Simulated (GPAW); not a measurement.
# Polarising ZrGe2As4 monolayer with a field along the normal

The dipole of the cell at several fields, atoms fixed. What does the strongest field give, and what length does the slope stand for?

How it was computed: GPAW 26.7.0, plane waves (400 eV), PAW setups, PBE, 9×9 mesh, a dipole layer in the vacuum; geometry relaxed without an applied field with GPAW. The cell's area is 13.01 Å², and e/ε0 = 180.95 V Å.

Results, with one row withheld:

| field (V/Å) | dipole (e Å) |
| --- | --- |
| −0.2 | −0.1785 |
| −0.1 | −0.0893 |
| −0.05 | −0.0446 |
| 0.05 | 0.0446 |
| 0.1 | 0.0893 |
| 0.2 | 0.1785 |
| 0.3 | ? |

**Question.** What is the dipole at 0.3 V/Å?

Worked answer. A line through the 6 points has the slope α = 0.893 e Å per V/Å and the intercept p₀ = −0.0000 e Å (r.m.s. residual 3.1e−05). At 0.3 V/Å it gives p = −0.0000 + 0.893 × 0.3 = 0.2678 e Å; the run gives 0.2678 e Å, so the response stays linear to 0.0 % of the induced part. Dividing by ε0 and the area: α/(ε0 A) = 0.893 × 180.95 / 13.01 = 12.41 Å, against 10.23 Å between the outer nuclei.

**Limits.** This is the electronic response alone; ions that move would add to it in polar layers. No run was spin-polarised, so magnetic states weren't tested.

Wall times in the study that this comes from, which may hold more runs than are used here (GPAW, PBE, ZrGe2As4, 7 atoms, k-mesh 9×9), all on 1 thread of Arm Neoverse V1, shared host:

| run | cutoff | runs | wall time |
| --- | --- | --- | --- |
| relaxation | 600 eV | 1 | 32 min |
| whole script | 400 eV | 8 | 83 s to 6.2 min each |
